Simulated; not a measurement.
# HgO (model cell, started as CsCl type): following an unstable mode, part 2 of 3

Aim: this structure of HgO (model cell, started as CsCl type) is to be tested for unstable modes, and one is followed downhill.

DFT PBEsol, scalar-relativistic, plane waves, PAW.

So far, highest frequency on the path or at a solved wavevector (cm⁻¹): step 2 (the dispersion) 371. Also lowest frequency on the path (cm⁻¹): step 2 -241.

The structure was built from a prototype and need not be the compound's stable phase.

### 4. The mode frozen in, largest atomic shift 0.45 Å

The atoms are moved along the unstable eigenvector, the largest shift by 0.45 Å, with the cell fixed.

input.yaml

```yaml
crystal:
  lattice:
    - [-2.9628821257, 0.0, 0.0]
    - [0.0, 0.0, -5.9257642513]
    - [0.0, -5.9257642513, -2.9628821257]
  atoms:
    - { symbol: Hg, position: [1.0, 0.75, 0.5] }
    - { symbol: Hg, position: [1.0, 0.25, 0.5] }
    - { symbol: Hg, position: [1.0, 0.5, 1.0] }
    - { symbol: Hg, position: [1.0, 0.0, 1.0] }
    - { symbol: O, position: [0.3481208563, 0.625, 0.25] }
    - { symbol: O, position: [0.6518791437, 0.125, 0.25] }
    - { symbol: O, position: [0.6518791437, 0.375, 0.75] }
    - { symbol: O, position: [0.3481208563, 0.875, 0.75] }
kpoints:
  mp_grid: { grid: [10, 6, 6] }
hamiltonian:
  xc: pbesol
scf:
  occupations: { method: methfessel_paxton, width: 0.15 }
output:
  forces: true
  stress: true
  eigenvalues: true
```

Command:

```
dft run input.yaml --threads 4 --pin off --max-ram 7168MiB --backend cpu --events-out ev --progress --plain --runs-dir out
```

Numbers of over 12 decimals in the logs are rounded to 6 here.

The log of the run:

```text
[...]
Crystal: 8 atoms, lattice volume = 104.041 Å³
Basis set: ecut = 420 eV, 2019 PW (Γ), exchange–correlation on 40×80×90 points (8 copies of the dense FFT grid, shifted against one another)
Bands: 63, of which v1, the nominal top of the filled ones, is band 52 counted from 1 (51 counted from 0)
Symmetry: 8 space group operations
[...]
k-points: 78 of 360
[...]
k-point 0: bands = [... 48 lower, 14.0031, 14.0246, 14.6100, 14.6453, 15.0509, 18.0461, 18.0939, 19.0439, ... 7 higher]
  k-point 1: bands = [... 48 lower, 14.0491, 14.0578, 14.6641, 14.6868, 14.9489, 17.3575, 17.8451, 18.6793, ... 7 higher]
  k-point 2: bands = [... 48 lower, 14.2077, 14.3316, 14.6817, 14.8776, 15.0415, 16.7309, 16.7974, 19.0805, ... 7 higher]
  k-point 77: bands = [... 48 lower, 13.8782, 13.9825, 14.4671, 14.8563, 17.4805, 17.4851, 18.2944, 18.4099, ... 7 higher]
[key lines of the parts left out:]
SCF converged after 7 iterations
Free energy (F): -56905.147343 eV
Fermi energy:    14.900306 eV
P = ⅓ Tr σ = 8.4193 GPa (84.193 kbar)
```

Elapsed: 3 s, on 4 threads of Intel Xeon 6975P-C (Granite Rapids), shared host; peak memory 0.71 GiB; 11 s of CPU time.

Numbers from this step:

* pressure: 8.419 GPa
* energy from the undistorted cell: -66.40 meV/atom

The energy, extrapolated to zero smearing, is -66.40 meV/atom against the undistorted cell.

The run ends at a pressure of 8.42 GPa, with forces up to 0.075 eV/Å.

### 5. Energy along the mode, all amplitudes (two of the runs are shown above)

An imaginary frequency means negative curvature, so the energy should fall and then rise again as anharmonic terms take over.

This step gave:

```yaml
depth_at_the_lowest_point_sampled: 66.40 meV/atom
largest_atomic_shift_at_that_point: 0.45 Å
```

The energy from the parent by largest atomic shift:

```csv
largest atomic shift (Å),energy from the parent (meV/atom)
0.000,0
0.040,-1.34
0.080,-5.24
0.140,-15.0
0.220,-32.1
0.320,-52.6
0.450,-66.4
0.600,-53.5
```

Displacement at unit largest shift by atom:

```csv
atom,x (Å),y (Å),z (Å),size
Hg1,0.00,0.00,0.00,0.00
Hg2,0.00,0.00,0.00,0.00
Hg3,0.00,0.00,0.00,0.00
Hg4,0.00,0.00,0.00,0.00
O5,1.00,0.00,0.00,1.00
O6,-1.00,0.00,0.00,1.00
O7,-1.00,0.00,0.00,1.00
O8,1.00,0.00,0.00,1.00
```

The lowest of the steps tried is at 0.45 Å, 66.4 meV/atom below the parent; the bottom of the well need not coincide with a step.

### 6. Relaxation from the frozen mode

Starting from the lowest point found, all atoms and the cell are let go, so that strain and other modes of the same symmetry can join in.

Changes to input.yaml since step 4:

```diff
@@ -24 +24,6 @@
   eigenvalues: true
+relax:
+  adjacent_minimum: "off"
+  f_tol: 0.002
+  max_steps: 120
+  cell: { stress_tol: 0.03 }
```

The log of the run:

```text
[...]
Crystal: 8 atoms, lattice volume = 104.041 Å³
Basis set: ecut = 420 eV, 2019 PW (Γ), exchange–correlation on 40×80×90 points (8 copies of the dense FFT grid, shifted against one another)
Bands: 63, of which v1, the nominal top of the filled ones, is band 52 counted from 1 (51 counted from 0)
Symmetry: 8 space group operations
[...]
k-points: 78 of 360
[...]
SCF iter   1: F=—  HF=-56905.183956 eV  |F-HF|=—  |Δ(HF+E_count)|=         —  Δρ=1.35e-2  dr2=1.44e-1  ethr=1.77e-3  ⟨swp⟩=5.9  Hψ=16885  notcnv=0  defer=35
[...]
SCF iter   7: F=-56905.147343 eV  HF=-56905.147343 eV  |F-HF|=8.52e-9  |Δ(HF+E_count)|=   3.34e-8  S|Δr|=    0.00e0  Δρ=2.28e-6  dr2=1.32e-8  ethr=9.62e-11  ⟨swp⟩=9.2  Hψ=19744  notcnv=0
SCF 1 converged in 7 iterations: F = -56905.147343 eV  dr2 = 1.32e-8
[...]
relax step   1: F+E_penalty+E_count = -56905.14734328 eV  Δ(F+E_penalty+E_count) = +0.000e0 eV  max|allowed force component| = 5.745e-2 eV/Å  Δτ_max = 0.0000 Å  P = +8.419 GPa  Ω = 104.041 Å³  (7 SCF iters, dr2 threshold 1.00e-7 eV, accepted)
Crystal: 8 atoms, lattice volume = 114.344 Å³
Basis set: ecut = 420 eV, 2249 PW (Γ), exchange–correlation on 40×80×90 points (8 copies of the dense FFT grid, shifted against one another)
[...]
SCF iter   6: F=-56905.341323 eV  HF=-56905.341324 eV  |F-HF|=5.05e-7  |Δ(HF+E_count)|=   5.33e-7  S|Δr|=    0.00e0  Δρ=1.14e-5  dr2=6.56e-7  ethr=7.69e-10  ⟨swp⟩=5.6  Hψ=18040  notcnv=0
SCF 2 converged in 6 iterations: F = -56905.341323 eV  dr2 = 6.56e-7
[...]
relax step   2: F+E_penalty+E_count = -56905.34132326 eV  Δ(F+E_penalty+E_count) = -1.940e-1 eV  max|allowed force component| = 3.308e-1 eV/Å  Δτ_max = 0.0707 Å  P = -2.714 GPa  Ω = 114.344 Å³  energy of the carried Pulay correction = -3.278e-2 eV  (6 SCF iters, dr2 threshold 8.00e-7 eV, accepted)
Crystal: 8 atoms, lattice volume = 113.730 Å³
Basis set: ecut = 420 eV, 2233 PW (Γ), exchange–correlation on 40×80×90 points (8 copies of the dense FFT grid, shifted against one another)
[...]
SCF iter   5: F=-56905.374013 eV  HF=-56905.374014 eV  |F-HF|=1.67e-7  |Δ(HF+E_count)|=   2.00e-8  S|Δr|=    0.00e0  Δρ=1.05e-5  dr2=2.60e-7  ethr=7.69e-10  ⟨swp⟩=5.3  Hψ=16074  notcnv=0
SCF 3 converged in 5 iterations: F = -56905.374013 eV  dr2 = 2.60e-7
relax step   3: F+E_penalty+E_count = -56905.37401342 eV  Δ(F+E_penalty+E_count) = -3.269e-2 eV  max|allowed force component| = 2.553e-1 eV/Å  Δτ_max = 0.0175 Å  P = -1.406 GPa  Ω = 113.730 Å³  energy of the carried Pulay correction = -3.092e-2 eV  (5 SCF iters, dr2 threshold 8.00e-7 eV, accepted)
[... from here on, the SCF cycles and remarks between the steps are left out ...]
relax step   4: F+E_penalty+E_count = -56905.43124218 eV  Δ(F+E_penalty+E_count) = -5.723e-2 eV  max|allowed force component| = 4.362e-2 eV/Å  Δτ_max = 0.1250 Å  P = +0.306 GPa  Ω = 115.185 Å³  energy of the carried Pulay correction = -3.532e-2 eV  (6 SCF iters, dr2 threshold 8.00e-7 eV, accepted)
relax step   5: F+E_penalty+E_count = -56905.43678130 eV  Δ(F+E_penalty+E_count) = -5.539e-3 eV  max|allowed force component| = 4.875e-3 eV/Å  Δτ_max = 0.0388 Å  P = +0.254 GPa  Ω = 116.588 Å³  energy of the carried Pulay correction = -3.952e-2 eV  (5 SCF iters, dr2 threshold 8.00e-7 eV, accepted)
relax step   6: F+E_penalty+E_count = -56905.43536394 eV  Δ(F+E_penalty+E_count) = +1.417e-3 eV  max|allowed force component| = 1.272e-2 eV/Å  Δτ_max = 0.0048 Å  P = -0.163 GPa  Ω = 117.540 Å³  energy of the carried Pulay correction = -4.233e-2 eV  (4 SCF iters, dr2 threshold 8.00e-7 eV, accepted)
relax step   7: F+E_penalty+E_count = -56905.43602000 eV  Δ(F+E_penalty+E_count) = -6.561e-4 eV  max|allowed force component| = 1.499e-3 eV/Å  Δτ_max = 0.0076 Å  P = +0.007 GPa  Ω = 117.462 Å³  energy of the carried Pulay correction = -4.210e-2 eV  (4 SCF iters, dr2 threshold 2.26e-7 eV, accepted)
relax step   8: F+E_penalty+E_count = -56905.51681677 eV  Δ(F+E_penalty+E_count) = -8.080e-2 eV  max|allowed force component| = 2.399e-3 eV/Å  Δτ_max = 0.0000 Å  P = +0.934 GPa  Ω = 117.462 Å³  stress off target by 1.35e0 GPa  SCF on the basis re-selected at this cell (its energy is not comparable with the rows above)  (7 SCF iters)
relax step   9: F+E_penalty+E_count = -56905.52049782 eV  Δ(F+E_penalty+E_count) = -3.681e-3 eV  max|allowed force component| = 1.078e-2 eV/Å  Δτ_max = 0.0334 Å  P = +0.221 GPa  Ω = 119.700 Å³  energy of the carried Pulay correction = -7.290e-3 eV  (5 SCF iters, dr2 threshold 8.00e-7 eV, accepted)
relax step  10: F+E_penalty+E_count = -56905.51439193 eV  Δ(F+E_penalty+E_count) = +6.106e-3 eV  max|allowed force component| = 1.401e-3 eV/Å  Δτ_max = 0.0315 Å  P = +0.050 GPa  Ω = 121.741 Å³  energy of the carried Pulay correction = -1.490e-2 eV  (5 SCF iters, dr2 threshold 5.11e-7 eV, accepted)
relax step  11: F+E_penalty+E_count = -56905.51654772 eV  Δ(F+E_penalty+E_count) = -2.156e-3 eV  max|allowed force component| = 3.732e-3 eV/Å  Δτ_max = 0.0011 Å  P = -0.066 GPa  Ω = 121.479 Å³  energy of the carried Pulay correction = -1.367e-2 eV  (5 SCF iters, dr2 threshold 2.80e-7 eV, accepted)
relax step  12: F+E_penalty+E_count = -56905.51681173 eV  Δ(F+E_penalty+E_count) = -2.640e-4 eV  max|allowed force component| = 4.911e-4 eV/Å  Δτ_max = 0.0010 Å  P = +0.004 GPa  Ω = 121.416 Å³  energy of the carried Pulay correction = -1.342e-2 eV  (5 SCF iters, dr2 threshold 2.13e-8 eV, accepted)
relax step  13: F+E_penalty+E_count = -56905.53147418 eV  Δ(F+E_penalty+E_count) = -1.466e-2 eV  max|allowed force component| = 2.527e-4 eV/Å  Δτ_max = 0.0000 Å  P = +0.057 GPa  Ω = 121.416 Å³  stress off target by 1.52e-1 GPa  SCF on the basis re-selected at this cell (its energy is not comparable with the rows above)  (7 SCF iters)
relax step  14: F+E_penalty+E_count = -56905.53057686 eV  Δ(F+E_penalty+E_count) = +8.973e-4 eV  max|allowed force component| = 4.424e-4 eV/Å  Δτ_max = 0.0042 Å  P = +0.010 GPa  Ω = 121.759 Å³  energy of the carried Pulay correction = -1.066e-3 eV  (5 SCF iters, dr2 threshold 5.79e-8 eV, accepted)
relax step  15: F+E_penalty+E_count = -56905.53167308 eV  Δ(F+E_penalty+E_count) = -1.096e-3 eV  max|allowed force component| = 4.847e-4 eV/Å  Δτ_max = 0.0000 Å  P = +0.012 GPa  Ω = 121.759 Å³  stress off target by 3.15e-2 GPa  SCF on the basis re-selected at this cell (its energy is not comparable with the rows above)  (5 SCF iters)
relax step  16: F+E_penalty+E_count = -56905.53136466 eV  Δ(F+E_penalty+E_count) = +3.084e-4 eV  max|allowed force component| = 5.159e-3 eV/Å  Δτ_max = 0.0022 Å  P = +0.020 GPa  Ω = 121.862 Å³  energy of the carried Pulay correction = -3.116e-4 eV  (6 SCF iters, dr2 threshold 2.48e-9 eV, accepted)
relax step  17: F+E_penalty+E_count = -56905.53132150 eV  Δ(F+E_penalty+E_count) = +4.316e-5 eV  max|allowed force component| = 7.068e-5 eV/Å  Δτ_max = 0.0006 Å  P = -0.000 GPa  Ω = 121.881 Å³  energy of the carried Pulay correction = -3.626e-4 eV  (6 SCF iters, dr2 threshold 1.66e-9 eV, accepted)
[...]
SCF iter   4: F=-56905.531694 eV  HF=-56905.531694 eV  |F-HF|=1.46e-11  |Δ(HF+E_count)|=   1.22e-9  S|Δr|=    0.00e0  Δρ=9.05e-8  dr2=1.54e-11  ethr=1.00e-12  ⟨swp⟩=7.6  Hψ=23073  notcnv=0
SCF 18 converged in 4 iterations: F = -56905.531694 eV  dr2 = 1.54e-11
relax step  18: F+E_penalty+E_count = -56905.53169354 eV  Δ(F+E_penalty+E_count) = -3.720e-4 eV  max|allowed force component| = 8.160e-5 eV/Å  Δτ_max = 0.0000 Å  P = +0.001 GPa  Ω = 121.881 Å³  stress off target by 3.63e-3 GPa  SCF on the basis re-selected at this cell (its energy is not comparable with the rows above)  (4 SCF iters)
[...]
SCF converged after 4 iterations
[...]
Free energy (F): -56905.531694 eV
[...]
Internal energy: -56905.534464 eV  (E = F + TS)
E sigma→0 (E₀):  -56905.532386 eV
Entropy (-TS):   0.002771 eV (0.346 meV/atom)
Fermi energy:    11.962514 eV
[...]
--- Forces (eV/Å), atoms counted from 1 ---
  atom   1  Hg     0.00000000    -0.00000000     0.00000000
  atom   2  Hg     0.00000000     0.00000000    -0.00000000
  atom   3  Hg     0.00000000     0.00000000    -0.00000000
  atom   4  Hg     0.00000000     0.00000000    -0.00000000
  atom   5  O      0.00000286     0.00008160     0.00000000
  atom   6  O     -0.00000286     0.00008160     0.00000000
  atom   7  O     -0.00000286    -0.00008160    -0.00000000
  atom   8  O      0.00000286    -0.00008160    -0.00000000
  max |Σ_I F_I| component: 2.17e-18 eV/Å
--- Stress (GPa, compression-positive) ---
        0.003628       0.000000       0.000000
        0.000000      -0.000484       0.000000
        0.000000       0.000000      -0.001159
  P = ⅓ Tr σ = 0.0007 GPa (0.007 kbar)
--- Band table (eV; the first three rows and the last of 78) ---
  k-point 0: bands = [... 48 lower, 10.6710, 11.4259, 11.5342, 11.6066, 12.1592, 14.7627, 14.9414, 15.9374, ... 7 higher]
  k-point 1: bands = [... 48 lower, 10.7055, 11.5007, 11.6030, 11.7075, 12.0521, 14.0097, 14.8730, 15.5214, ... 7 higher]
  k-point 2: bands = [... 48 lower, 10.8283, 11.6707, 11.7800, 11.8615, 12.1635, 13.2367, 13.8873, 15.9247, ... 7 higher]
  k-point 77: bands = [... 48 lower, 11.0015, 11.0465, 11.2194, 11.7099, 14.0583, 14.0721, 15.3194, 15.3885, ... 7 higher]
--- Relaxed structure (14 steps of the walk, 14 accepted, 4 SCFs on fresh bases) ---
  F+E_penalty+E_count = -56905.53169354 eV   max|allowed force component| = 8.160e-5 eV/Å   (the final SCF, on the basis selected at the relaxed cell)
  cell:  # Å, volume = 121.8808 Å³
    - [-3.212464, 0, 0]
    - [0, 2.5789813931043825e-11, -6.113025]
    - [0, -6.206416, -3.056512]
  atoms:
    - { symbol: Hg, position: [1.0, 0.750000, 0.500000] }
    - { symbol: Hg, position: [1.0, 0.250000, 0.500000] }
    - { symbol: Hg, position: [1.0, 0.500000, 1.000000] }
    - { symbol: Hg, position: [1.0, -1.1102230246251565e-16, 1.0] }
    - { symbol: O, position: [0.234270, 0.625626, 0.248747] }
    - { symbol: O, position: [0.765730, 0.125626, 0.248747] }
    - { symbol: O, position: [0.765730, 0.374374, 0.751253] }
    - { symbol: O, position: [0.234270, 0.874374, 0.751253] }
```

Elapsed: 69 s, on 4 threads; peak memory 0.81 GiB.

Step by step:

```csv
step,energy less that of the first step (eV),largest force component (eV/Å),pressure (GPa),volume (Å³)
1,0.0000,0.0575,8.42,104.04
2,-0.1940,0.3308,-2.71,114.34
3,-0.2267,0.2553,-1.41,113.73
4,-0.2839,0.0436,0.31,115.19
5,-0.2894,0.0049,0.25,116.59
6,-0.2880,0.0127,-0.16,117.54
7,-0.2887,0.0015,0.01,117.46
8*,-0.3695,0.0024,0.93,117.46
9,-0.3732,0.0108,0.22,119.70
10,-0.3670,0.0014,0.05,121.74
11,-0.3692,0.0037,-0.07,121.48
12,-0.3695,0.0005,0.00,121.42
13*,-0.3841,0.0003,0.06,121.42
14,-0.3832,0.0004,0.01,121.76
15*,-0.3843,0.0005,0.01,121.76
16,-0.3840,0.0052,0.02,121.86
17,-0.3840,0.0001,0.00,121.88
18*,-0.3844,0.0001,0.00,121.88
```

Relaxation steps marked * repeat the geometry before them on a plane-wave basis chosen anew for their cell, so energy and pressure can jump there.

Forces are held to the 8 operations that the run works with; a distortion that breaks them can't arise in this run.

```csv
"conventional cell, symmetrised",before,after,change
a (Å),5.926,6.113,+3.2 %
b (Å),11.852,12.413,+4.7 %
c (Å),2.963,3.212,+8.4 %
volume (Å³/atom),13.01,15.24,+17.1 %
```

The atoms that moved most (Å, as changes of fractional coordinates times the final cell):

```csv
atom,dx,dy,dz,length
O5,0.366,0.008,0.000,0.366
O7,-0.366,-0.008,0.000,0.366
O6,-0.366,0.008,0.000,0.366
O8,0.366,-0.008,0.000,0.366
```

This step gave:

```yaml
pressure: 6.62e-4 GPa
volume_per_atom: 15.24 Å³
```

The distorted start has space group Cmme; the relaxation ends in Cmme.

### 7. The new phase in its own primitive cell

The relaxed structure is symmetrised, reduced to its primitive cell and relaxed tightly, as its phonons need.

input.yaml

```yaml
crystal:
  lattice:
    - [3.0565124285, -6.2064158245, 0.0]
    - [3.0565124285, 6.2064158245, 0.0]
    - [0.0, 0.0, 3.2124635681]
  atoms:
    - { symbol: Hg, position: [0.25, 0.25, 0.0] }
    - { symbol: Hg, position: [0.75, 0.75, 0.0] }
    - { symbol: Hg, position: [0.5, 0.0, 0.0] }
    - { symbol: Hg, position: [0.0, 0.5, 0.0] }
    - { symbol: O, position: [0.8743737295, 0.1256262705, 0.7657302629] }
    - { symbol: O, position: [0.3743737295, 0.6256262705, 0.2342697371] }
    - { symbol: O, position: [0.1256262705, 0.8743737295, 0.2342697371] }
    - { symbol: O, position: [0.6256262705, 0.3743737295, 0.7657302629] }
kpoints:
  mp_grid: { grid: [6, 6, 10] }
hamiltonian:
  xc: pbesol
scf:
  occupations: { method: methfessel_paxton, width: 0.15 }
output:
  forces: true
  stress: true
  eigenvalues: true
relax:
  adjacent_minimum: "off"
  f_tol: 0.001
  max_steps: 60
  cell: { stress_tol: 0.01 }
```

The log of the run:

```text
[...]
Crystal: 8 atoms, lattice volume = 121.881 Å³
Basis set: ecut = 420 eV, 2409 PW (Γ), exchange–correlation on 96×96×48 points (8 copies of the dense FFT grid, shifted against one another)
Bands: 63, of which v1, the nominal top of the filled ones, is band 52 counted from 1 (51 counted from 0)
Symmetry: 8 space group operations
[...]
k-points: 78 of 360
[...]
- [0.0, 0.0, 3.2124635681]
  atoms:
    - { symbol: Hg, position: [0.25, 0.25, 0.0] }
    - { symbol: Hg, position: [0.75, 0.75, 0.0] }
    - { symbol: Hg, position: [0.5, 0.0, 0.0] }
    - { symbol: Hg, position: [0.0, 0.5, 0.0] }
    - { symbol: O, position: [0.8743737295, 0.125626, 0.765730] }
    - { symbol: O, position: [0.374374, 0.6256262705, 0.234270] }
    - { symbol: O, position: [0.125626, 0.8743737295, 0.234270] }
    - { symbol: O, position: [0.6256262705, 0.374374, 0.765730] }
[key lines of the parts left out:]
SCF converged after 6 iterations
Free energy (F): -56905.531694 eV
Fermi energy:    11.962513 eV
P = ⅓ Tr σ = 0.0007 GPa (0.007 kbar)
```

Wall time 9.5 s (4 threads); peak memory 0.81 GiB.

Little changed from the start: no atom moved by 0.005 Å and no cell edge by 0.1 %.

This step gave:

```yaml
pressure: 6.64e-4 GPa
```

The largest force component left is 0.081 meV/Å and the pressure is 0.001 GPa, within the tolerances set. The cell now holds 15.24 Å³/atom.

(Continued in part 3 of 3.)

[Logs are printed without paths, hosts, clocks, repeated set-up lines and the standing remarks that a program may print on its own settings, such as how far it seeks lower states.]

[Hosts, paths, dates, database ids (printed as entryN), source tags and the programs' standing remarks are cut or masked in the printed files.]
